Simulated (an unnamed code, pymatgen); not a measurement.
**Simulating diffraction from Mg5Zr**

Aim: the powder lines of Mg5Zr, from the structure by a short script. The structure is made up (other elements in a known structure type) and was relaxed with DFT (PBE) in that symmetry; it need not be stable.

Library: pymatgen 2026.9.24; kinematic powder neutron diffraction, constant wavelength, bound coherent scattering lengths of natural elements, Lorentz factor 1/(sin² θ cos θ), nuclear scattering alone.

## Run 1: neutrons of λ = 1.909 Å

sample.cif:

```cif
data_sample
_cell_length_a 8.17795
_cell_length_b 8.17795
_cell_length_c 8.17795
_cell_angle_alpha 90.0000
_cell_angle_beta 90.0000
_cell_angle_gamma 90.0000
_space_group_name_H-M_alt 'P 1'
_space_group_IT_number 1
loop_
_space_group_symop_operation_xyz
  'x,y,z'
loop_
_atom_site_label
_atom_site_type_symbol
_atom_site_fract_x
_atom_site_fract_y
_atom_site_fract_z
_atom_site_occupancy
  Zr1 Zr 0.000000 0.000000 0.000000 1
  Zr2 Zr 0.000000 0.500000 0.500000 1
  Zr3 Zr 0.500000 0.000000 0.500000 1
  Zr4 Zr 0.500000 0.500000 0.000000 1
  Mg1 Mg 0.87414 0.37414 0.87414 1
  Mg2 Mg 0.37414 0.12586 0.12586 1
  Mg3 Mg 0.12586 0.37414 0.12586 1
  Mg4 Mg 0.62586 0.12586 0.87414 1
  Mg5 Mg 0.250000 0.250000 0.750000 1
  Mg6 Mg 0.87414 0.87414 0.37414 1
  Mg7 Mg 0.37414 0.62586 0.62586 1
  Mg8 Mg 0.12586 0.87414 0.62586 1
  Mg9 Mg 0.62586 0.62586 0.37414 1
  Mg10 Mg 0.250000 0.750000 0.250000 1
  Mg11 Mg 0.37414 0.37414 0.37414 1
  Mg12 Mg 0.87414 0.12586 0.62586 1
  Mg13 Mg 0.62586 0.37414 0.62586 1
  Mg14 Mg 0.12586 0.12586 0.37414 1
  Mg15 Mg 0.750000 0.250000 0.250000 1
  Mg16 Mg 0.37414 0.87414 0.87414 1
  Mg17 Mg 0.87414 0.62586 0.12586 1
  Mg18 Mg 0.62586 0.87414 0.12586 1
  Mg19 Mg 0.12586 0.62586 0.87414 1
  Mg20 Mg 0.750000 0.750000 0.750000 1
```

Contents of run.py:

```python
from pymatgen.analysis.diffraction.neutron import NDCalculator
from pymatgen.core import Structure

s = Structure.from_file("sample.cif")
print(s.composition.formula, "|", len(s), "sites | density %.3f g/cm^3" % s.density)
calc = NDCalculator(wavelength=1.909, debye_waller_factors={"Zr": 0.25, "Mg": 0.39})
pat = calc.get_pattern(s, two_theta_range=(10, 90))
print("2theta      d       I   hkl x multiplicity")
for tt, d, i, hkls in zip(pat.x, pat.d_hkls, pat.y, pat.hkls):
    if i >= 1:
        print("%7.3f %7.4f %7.2f  " % (tt, d, i) + " ".join("(" + " ".join(map(str, h["hkl"])) + ")x%d" % h["multiplicity"] for h in hkls))
```

```console
$ python run.py
```

```text
Mg20 Zr4 | 24 sites | density 2.584 g/cm^3
2theta      d       I   hkl x multiplicity
 23.326  4.7215    1.71  (1 1 1)x8
 38.553  2.8913   27.61  (2 2 0)x12
 45.549  2.4657  100.00  (3 1 1)x24
 47.697  2.3608   36.89  (2 2 2)x8
 55.662  2.0445    3.61  (4 0 0)x6
 69.750  1.6693   20.42  (4 2 2)x24
 74.670  1.5738   60.36  (5 1 1)x24 (3 3 3)x8
 82.637  1.4457   59.71  (4 4 0)x12
 87.340  1.3823    1.06  (5 3 1)x48
```

Run time: 1.2 s on 4 threads of Intel(R) Xeon(R) Platinum 8488C (Sapphire Rapids) (shared host), peak memory 0.16 GiB.

9 lines are printed; the strongest is 311 at 45.55° (d = 2.466 Å).

**Reading.** The cell of run 1 is cubic, F-43m. All indices obey h, k, l all odd or all even, so the lattice is face-centred (F). The space group sets no further condition on zones or rows. Absences alone leave F23, Fm-3, F432, F-43m and Fm-3m; intensities must choose among them. The listed lines don't settle it: they also obey conditions that the true group lacks (for one, 0kl: k+l=4n), since the lines that break them are weak, overlapped or out of range. Groups such as Fd-3, Fd-3m and F4_132, each with conditions of its own, can't be excluded from this list.

[Logs are printed without paths, hosts, clocks, repeated set-up lines and the standing remarks that a program may print on its own settings, such as how far it seeks lower states.]

[A formula made up here can match a known compound.]
